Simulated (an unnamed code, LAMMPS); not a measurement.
# A ladder of settings on glassy 73SiO2-23BaO-4TiO2 (mol %) (72 atoms), part 3 of 3

One fixed geometry of glassy 73SiO2-23BaO-4TiO2 (mol %) (72 atoms) is solved on a ladder of settings. A setting counts as converged where the r.m.s. difference of forces stays under 1 % of the r.m.s. force.

unnamed code; Kohn-Sham DFT, PBE, PAW (set soft_2), plane waves.

The cell: 19 Si, 6 Ba, 1 Ti and 46 O. The quench rate of 8 K/ps is orders of magnitude faster than experiment. The starting topology of bonds comes from the classical model. Sampling is at Γ alone, for a cell whose shortest periodic width is 10 Å. Spin–orbit coupling is left out.

So far. Step 7 (Charge -1 (smearing 0.025 eV, spin polarised)): Forces differ from the reference by 90 meV/Å r.m.s., 6.8 % of their size. It took 1.9 times the reference's time (shared host, so rough). The charged cell sits on a uniform background, and 2 levels, counted over both spins, are partly filled, with a moment of 0.00 μB; smearing, self-interaction or a start without moments can each leave the charge so.

### 9. Another setting: scf.convergence.dr2_threshold = 1e-08

Changed here: scf.convergence.dr2_threshold = 1e-08.

The input, input.yaml:

```yaml
crystal:
  lattice:
    - [10.30279, 0.0, 0.0]
    - [0.0, 10.30279, 0.0]
    - [0.0, 0.0, 10.30279]
  atoms:
    [... the 72 atom lines of step 3 ...]
kpoints:
  mp_grid: { grid: [1, 1, 1] }
hamiltonian:
  xc: pbe
scf:
  occupations: { method: gaussian, width: 0.05 }
  convergence: { dr2_threshold: 1.0e-08 }
output:
  forces: true
  stress: true
  populations: true
  dos:
    method: { smearing: { sigma: 0.1 } }
    de: 0.1
    projected: { site_lists: { Ba: [Ba], O: [O], Si: [Si], Ti: [Ti] } }
  eigenvalues: true
```

Command:

```sh
$ dft run input.yaml --threads 4 --pin off --max-ram 8192MiB --backend cpu --events-out ev --progress --plain --runs-dir out
```

Numbers of over 12 decimals in the logs are rounded to 6 here.

The program printed:

```text
Warning: output.stress: scf.convergence.dr2_threshold = 1e-8 eV is looser than the 7.2e-9 eV advised for a printed stress (1e-10 eV for each atom of the cell: 72). What an SCF threshold leaves in a stress goes as its square root, and in the free energy as the threshold itself, and one threshold admits the most on a small cell: [...]
[...]
Crystal: 72 atoms, lattice volume = 1093.615 Å³
Basis set: ecut = 420 eV, 21367 PW (Γ), exchange–correlation on 144×144×144 points (8 copies of the dense FFT grid, shifted against one another)
Bands: 284, of which v1, the nominal top of the filled ones, is band 212 counted from 1 (211 counted from 0)
Symmetry: 1 space group operations
[...]
k-points: 1
[...]
SCF iter   1: F=—  HF=-76462.325864 eV  |F-HF|=—  |Δ(HF+E_count)|=         —  Δρ=2.40e-3  dr2=9.32e-2  ethr=1.77e-3  ⟨swp⟩=6.0  Hψ=1360  notcnv=0  defer=53
[...]
SCF iter  10: F=—  HF=-76462.327062 eV  |F-HF|=—  |Δ(HF+E_count)|=   3.03e-8  Δρ=1.68e-6  dr2=3.10e-8  ethr=2.86e-11  ⟨swp⟩=2.0  Hψ=388  notcnv=0  defer=67
SCF iter  11: F=-76462.327062 eV  HF=-76462.327062 eV  |F-HF|=2.23e-9  |Δ(HF+E_count)|=   4.37e-9  Δρ=7.78e-7  dr2=6.56e-9  ethr=2.36e-12  ⟨swp⟩=20.0  Hψ=2158  notcnv=0
SCF 1 converged in 11 iterations: F = -76462.327062 eV  dr2 = 6.56e-9
[...]
SCF converged after 11 iterations
Free energy (F): -76462.327062 eV
[...]
Internal energy: -76462.327062 eV  (E = F + TS)
E sigma→0 (E₀):  -76462.327062 eV
Fermi energy:    6.251492 eV
[...]
Σ components = -76462.327062   (vs F -76462.327062, Δ=0.00e0)
--- Forces (eV/Å), atoms counted from 1 ---
  atom   1  Si     1.19362155    -0.67691580     0.97467014
  atom   2  Si    -4.13625352    -1.63942095     1.37827054
  atom   3  Si    -4.41376688    -1.69893839    -1.69354321
  atom   4  Si    -0.70979082    -1.13396227     0.96565725
[...]
atom  72  O      1.79137512    -0.53606548    -0.27090428
  max |Σ_I F_I| component: 5.31e-5 eV/Å
--- Stress (GPa, compression-positive) ---
        4.448060      -0.062682       1.491112
       -0.062683       6.240400      -1.817617
        1.491111      -1.817620       5.700156
  P = ⅓ Tr σ = 5.4629 GPa (54.629 kbar)
--- Band table (eV) ---
[...]
--- Löwdin populations: 72 sites ---
  site symbol       q [e]
     0     Si      2.3905
     1     Si      2.3139
     2     Si      2.3036
[...]
71      O      6.8235
  spilling = 0.013409 (of n_electrons = 424.000000)
```

The job ended after 32 s (4 threads of Arm Neoverse N1, shared host; peak memory 1.3 GiB; 1.7 min of CPU time).

The program notes that the SCF threshold is loose for the stress.

Forces differ from the reference by 0.02 meV/Å r.m.s., 0.0015 % of their size, well within a tolerance of 1 %.

### 10. The ladder side by side

Each row is set against the plane-wave reference (Kohn-Sham DFT, PBE, PAW (set soft_2), plane waves; r.m.s. force component 1.32 eV/Å). Energies are set beside the reference only for runs with its functional, potentials and electron count. The program adds a Pulay correction for the finite basis to its stress, so pressure follows the cutoff otherwise than in a code without one. Times are for 4 threads of Arm Neoverse N1, shared host. The reference's time includes grids, which some other runs skip.

```
                                          run  Δ force, r.m.s. (meV/Å)  share of r.m.s. force (%)  Δ energy (meV/atom)  Δ pressure (GPa)  Δ gap (eV)  cycles     time  host memory (GiB)
                                    reference                        -                          -                    -                 -           -      10     36 s                1.3
                                cutoff 300 eV                       22                       1.67                  283           -0.0606     -0.0299      11     24 s               0.91
                        support functions low                     1.28                     0.0971                -4.87            0.0079     -1.0e-4      14  5.4 min                2.6
                               functional LDA                      172                       13.1                    -             -6.54      -0.181      11     34 s                1.2
charge -1 (smearing 0.025 eV, spin polarised)                     89.8                       6.82                    -                 -           -      18     68 s                1.9
        scf.convergence.dr2_threshold = 1e-08                     0.02                     0.0015                    0                 0           0      11     32 s                1.3
```

### 11. What the reference run shows

With the settings judged, the reference run is read for its physics.

Length of the force by element:

```
element  coordination  atoms  mean length of the force (eV/Å)  spread  least  most
     Ba           all      6                            0.670   0.320  0.308  1.31
      O           all     46                             1.92   0.964  0.502  4.86
     Si           all     19                             2.48    1.45  0.577  5.30
     Ti           all      1                             1.60       0   1.60  1.60
```

Löwdin charges by element (they lack the spilled electrons, 0.079 e an atom on average):

```
element  coordination  atoms  mean charge (e)  spread  least    most
     Ba           all      6             1.84  0.0096   1.83    1.86
      O           all     46           -0.858  0.0971  -1.06  -0.723
     Si           all     19             1.73  0.0453   1.61    1.80
     Ti           all      1             1.28       0   1.28    1.28
```

Density of states as counts of states in windows of 1 eV (from the Fermi level), total and the larger projections:

```csv
from (eV),to (eV),total,O p,Si p
-10,-9,13.1,9.5,1.8
-9,-8,21.4,16.4,4.1
-8,-7,10.8,8.2,1.8
-7,-6,27.4,22.4,2.5
-6,-5,51.2,44.7,2.8
-5,-4,48.6,44.2,1.4
-4,-3,47.6,44.3,1.0
-3,-2,32.8,30.9,0.5
-2,-1,2.3,2.2,0.0
-1,1,0.0,0.0,0.0
1,2,1.7,0.0,0.1
2,3,5.5,0.4,0.6
3,4,26.5,1.5,2.6
4,5,31.3,2.0,4.3
```

Between -26 and -10 eV lie 149 more states.

The stored curve holds about 404 of the 424 electrons; the rest, give or take the few that broadening carries across the Fermi level, lie in deeper levels below its range.

The levels nearest the highest filled one (over half full), pooled over k-points and spins:

```csv
level less the highest filled one (eV),occupation
-0.531,2
-0.422,2
-0.401,2
-0.350,2
-0.218,2
0,2
3.77,0
4.62,0
4.76,0
4.85,0
4.90,0
5.05,0
```

Valence density in the bc plane at fractional x = 0.401, with atoms of Si and Ba and O within 0.2 Å of it. It is the smooth field of the valence electrons, not physical close to the nuclei.

Ten steps, logarithmic in the rise over the least value, from '0' (0.0 e/Å³) to '9' (6.7 e/Å³), each cell a mean:
```
99631000001100000011100000247
76421000000000000000000011245
44321000000000000000001233334
23432111111000011211012467652
24543223444210134542113689753
34443345666531358874213588753
22332356556642369985212355432
11111356546642357874211122211
11000246666531134553221000111
32100123454311122334443111234
65310001221111112346776322456
66420000000001111247998423566
66420000000000101236897423566
65310000000000000024554212456
43100000001111000001221111234
32100000023432100000000001223
64210000135653100000000011356
97421111235654200011110012479
97433444334543111234321002489
76434676532333212578742101357
44335677531233223699853100134
44333555433343223588752100123
76532222223333212355431000135
99631000112221101122210000247
```
Columns run along b (10.3 Å), rows up along c (10.3 Å). Atoms in or near the plane, at fractional coordinates: Si at (0.00, 0.84), Si at (0.36, 0.15), Ba at (0.31, 0.70), O at (0.72, 0.50), O at (0.66, 0.13), O at (0.59, 0.72), O at (0.99, 0.24).

Electrostatic potential energy in the bc plane at fractional x = 0.401, with atoms of Si and Ba and O within 0.2 Å of it. With pseudopotentials it is smooth inside the atoms' cores, unlike the true potential.

Ten even steps from '_' (-39 eV) to '@' (11 eV), each cell a mean:
```
__..**@@@@@@@@@@@@@@@@@@@@@@@@@@@@@@@@@@@@@@@@@@@@@@@@%%--
==++%%@@@@@@@@@@@@@@@@@@@@@@@@@@@@@@@@@@@@@@@@@@@@@@@@%%**
..--##@@@@@@@@@@@@@@@@@@@@@@@@@@@@@@@@@@@@@@@@@@@@@@%%++..
____++%%@@@@@@%%%%%%%%%%@@@@@@@@@@@@@@@@@@@@@@@@##++**::__
__..**%%@@@@%%##**++**##%%@@@@@@%%%%%%@@@@@@@@##::..----__
==**%%@@@@%%**==::..::++##%%@@##--..==%%@@@@@@%%--::++##++
%%%%@@@@@@%%++..______--**%%@@++____..##@@@@@@@@@@@@@@@@%%
@@@@@@@@@@##==..______--**%%@@##--..==%%@@@@@@@@@@@@@@@@@@
%%@@@@@@@@%%**--....::++##%%@@%%##****##%%@@@@@@@@@@@@%%%%
####%%%%@@%%%%**++++**##%%@@@@%%##++==**##@@@@@@@@@@%%##**
--++##%%@@@@@@%%%%%%%%%%@@@@@@%%##******====##@@@@%%**==--
..--**%%@@@@@@@@@@@@@@@@@@@@@@@@%%%%%%==____--%%%%##==....
..--**%%@@@@@@@@@@@@@@@@@@@@@@@@@@@@@@**::..++@@%%##==....
--++##%%@@@@@@@@@@@@@@@@@@@@@@@@@@@@@@@@%%%%@@@@%%%%**--::
##%%%%@@@@@@@@@@@@@@@@@@@@@@@@@@@@@@@@@@@@@@@@@@@@%%%%##**
@@@@@@@@@@@@@@@@@@@@@@@@@@@@@@@@@@@@@@@@@@@@@@@@@@@@@@@@%%
##@@@@@@@@@@@@@@@@@@%%##%%@@@@@@@@@@@@@@@@@@@@@@@@@@@@%%**
..++@@@@@@@@@@@@@@%%%%##%%@@@@@@@@@@@@@@@@@@@@@@@@@@@@==__
__==%%@@@@@@@@@@%%**====**%%@@@@@@@@@@@@@@@@@@@@@@@@@@==__
==++**##%%**++****..____::##@@@@@@@@++--**@@@@@@@@@@@@%%++
**----**%%**--++++______..**@@@@@@##..__::%%@@@@@@@@@@@@%%
##++++##%%%%%%%%##--....++##@@@@@@%%--..==%%@@@@@@@@@@@@%%
++++##%%@@@@@@@@%%##**##%%@@@@@@@@@@%%%%@@@@@@@@@@@@@@@@%%
__..**@@@@@@@@@@@@@@@@@@@@@@@@@@@@@@@@@@@@@@@@@@@@@@@@@@==
```
Columns run along b (10.3 Å; values clipped at the 3rd and 97th percentile), rows up along c (10.3 Å). Atoms in or near the plane, at fractional coordinates: Si at (0.00, 0.84), Si at (0.36, 0.15), Ba at (0.31, 0.70), O at (0.72, 0.50), O at (0.66, 0.13), O at (0.59, 0.72), O at (0.99, 0.24).

Mean Löwdin charges: Ba +1.84, O -0.86, Si +1.73, Ti +1.28 e (they miss 1.3 % of the electrons, so they add up to more than the cell's charge).

### 12. Local order

Bonds and neighbours are counted at the geometry of the runs.

Density 3.25 g/cm³, 15.19 Å³ an atom.

g(r), total and by pair (bins of 0.2 Å):

```
r (Å)  total   O-O   O-Si  O-Ba  O-Ti  Si-Si  Si-Ba
 1.40   0.08  0.00   0.23  0.00  0.00   0.00   0.00
 1.60   4.67  0.00  13.65  0.00  3.37   0.00   0.00
 1.80   0.38  0.00   0.66  0.00  8.89   0.00   0.00
 2.00   0.00  0.00   0.00  0.00  0.00   0.00   0.00
 2.20   0.00  0.00   0.00  0.00  0.00   0.00   0.00
 2.40   0.25  0.54   0.00  0.26  0.00   0.00   0.00
 2.60   2.29  5.13   0.07  1.61  0.00   0.00   0.00
 2.80   0.98  1.60   0.00  2.84  1.15   0.00   0.00
 3.00   0.54  0.27   0.11  1.43  0.00   3.44   0.00
 3.20   0.69  0.49   0.34  0.62  0.00   4.25   0.00
 3.40   0.74  0.47   0.76  1.75  0.85   0.00   0.64
 3.60   0.83  0.70   0.85  1.09  0.00   0.00   2.96
 3.80   1.14  0.90   1.58  0.43  1.36   0.16   3.18
 4.00   1.37  1.06   2.12  0.39  2.95   0.14   2.38
 4.20   1.14  0.84   1.64  0.70  2.19   0.54   1.52
 4.40   1.10  0.77   1.40  1.48  1.96   0.62   0.96
 4.60   0.86  0.74   0.85  0.97  1.82   1.14   1.08
 4.80   1.18  1.41   0.72  1.24  0.81   2.62   0.50
 5.00   1.18  1.57   0.68  1.19  0.74   1.34   0.90
```

Bonds by pair of elements; cutoffs follow the first minimum of g(r), held within bounds set by covalent radii, and pairs that aren't listed don't count as bonded:

| pair A-B | cutoff (Å) | bonds | mean length (Å) | spread (Å) | shortest (Å) | B about A | A about B |
| --- | --- | --- | --- | --- | --- | --- | --- |
| O-Si | 2.12 | 76 | 1.61 | 0.048 | 1.49 | 1.65 | 4 |
| O-Ba | 3.29 | 33 | 2.82 | 0.183 | 2.46 | 0.717 | 5.5 |
| O-Ti | 2.64 | 4 | 1.76 | 0.067 | 1.67 | 0.087 | 4 |

The cutoff for O-Ba falls short of the minimum of g(r), so counts run low and odd coordinations can be artefacts.

How many atoms have how many bonded neighbours:

```csv
element,mean,2,3,4,5,6
Ba,5.5,0,0,0,3,3
O,2.46,29,13,4,0,0
Si,4,0,0,19,0,0
Ti,4,0,0,1,0,0
```

Bond angles (no mean is given where the spread exceeds 20°):

```
  angle  count  mean (°)  spread (°)
 O-Si-O    114       109         5.6
 O-Ba-O     75         -           -
Ba-O-Si     38       117        17.9
Si-O-Si     31       151        13.2
Ba-O-Ba     18      94.3          17
```

Oxygen atoms by the number of network formers (Si, P, Ge, B, Al, As, Ga) bound to them:

| network formers bound to O | O atoms | per cent |
| --- | --- | --- |
| 0 | 1 | 2.2 |
| 1 | 14 | 30.4 |
| 2 | 31 | 67.4 |

Network units: each former by its oxygen neighbours and how many of them bridge to another former:

```
former  O neighbours  bridging O  atoms
    Si             4           2      1
    Si             4           3     12
    Si             4           4      6
```

Bond length by coordination (bonds to H left out):

```csv
element,coordination,atoms,mean bond length (Å)
Ba,5,3,2.74
Ba,6,3,2.89
O,2,29,1.67
O,3,13,2.2
O,4,4,2.53
```

Rings of the network by King's shortest-path rule, up to 12 atoms, one path for each pair of neighbours; H, halogens, alkali and alkaline-earth atoms are left out, and the last column divides by all other atoms, bonded or not:

```csv
ring size (atoms),rings,per network atom
8,1,0.015
10,5,0.076
12,8,0.121
```

The O-Si-O angle averages 109° with a spread of 6°. Counting bonds to Si alone, not to Ti, 67 % of the oxygens join two of these atoms and 30 % one; 2 % join none. The commonest Si unit has 4 oxygens, 3 of them shared with other formers (12 of 19 atoms). Rings of 12 atoms are the most common (57 % of those counted); sizes run from 8 to 12, where the search stops.

Local excerpt of 12 atoms (numbers count through the whole input) about Si6, which bears the longest force; x, y, z are measured from there.

```
atom      x      y      z  distance (Å)  bonds  Löwdin charge (e)     Fx     Fy  Fz (eV/Å)
 Si6   0.00   0.00   0.00          0.00      4               1.67  -2.65  -4.49       0.98
 O65   1.47   0.14  -0.46          1.55      2              -0.82   3.89   0.96      -1.31
 O56  -0.13   0.23   1.54          1.57      4              -1.04  -0.33   1.35       1.69
 O51  -1.28   0.72  -0.66          1.61      2              -0.80   0.78   0.58      -1.00
 O40  -0.26  -1.69  -0.24          1.72      2              -0.80   0.33   2.15      -1.15
 Si4  -0.36  -2.88   0.77          3.00      4               1.74  -0.71  -1.13       0.97
Si13  -2.87   0.72  -0.97          3.11      4               1.80  -1.19  -1.59       1.94
 Si2   3.09  -0.47  -0.85          3.24      4               1.69  -4.14  -1.64       1.38
Ba21   0.52   3.27   0.79          3.40      6               1.85   0.41   0.53       0.29
 O41   0.84  -2.85   1.90          3.53      2              -0.82   0.73   0.50      -1.34
Ba23   1.86   0.39   2.99          3.54      5               1.84   1.27   0.30       0.09
 O53   2.54  -1.91  -1.59          3.55      3              -0.83   0.89  -0.51       0.99
```

The column of bonds counts only the pairs O-Si within 2.12 Å, O-Ba within 3.29 Å, O-Ti within 2.64 Å; other neighbours, such as metal atoms beside each other in a compound, aren't counted, and periodic images can show an atom twice.

### 13. Summary of results

| Quantity | Value |
| --- | --- |
| free energy per atom | -1061.9768 eV/atom |
| pressure | 5.463 GPa |
| r.m.s. force component | 1.317 eV/Å |
| gap (highest filled to lowest empty level) | 3.772 eV |
| wall time of the 6 DFT runs | 8.6 min |

**Reading.** No finished run tests a higher cutoff or a denser k-mesh on its own, so convergence there is open. Of the numerical variants, scf.convergence.dr2_threshold = 1e-08 (0.0015 %) and support functions low (0.097 %) stay within 1 % of the reference; cutoff 300 eV (1.7 %) lies over 1 %. The change to functional LDA moves the forces by 172 meV/Å r.m.s. (13 %). At 72 atoms the run with support functions low takes roughly 8.9 times the time of plane waves (whose run also made extra analyses, so the like-for-like ratio is larger), in 14 SCF cycles against 10. Differences between support functions and plane waves include what basis error the plane-wave run still has.

The highest filled and lowest empty levels differ by 3.77 eV (at Γ alone); a semilocal functional tends to put such gaps too low. In a disordered cell it changes from sample to sample, and tail or defect levels can set it.

What to keep in mind: The force components of 1.3 eV/Å r.m.s. come partly from thermal motion and partly from the difference between the classical potential and DFT. The pressure of 5.5 GPa is that of one thermal frame, in which the classical model's bond lengths enter as well as the volume, without the kinetic term. Charged cells carry a uniform neutralising background, with no correction for images.

[Logs are printed without paths, hosts, clocks, repeated set-up lines and the standing remarks that a program may print on its own settings, such as how far it seeks lower states.]

[Hosts, paths, dates, database ids (printed as entryN), source tags and the programs' standing remarks are cut or masked in the printed files.]
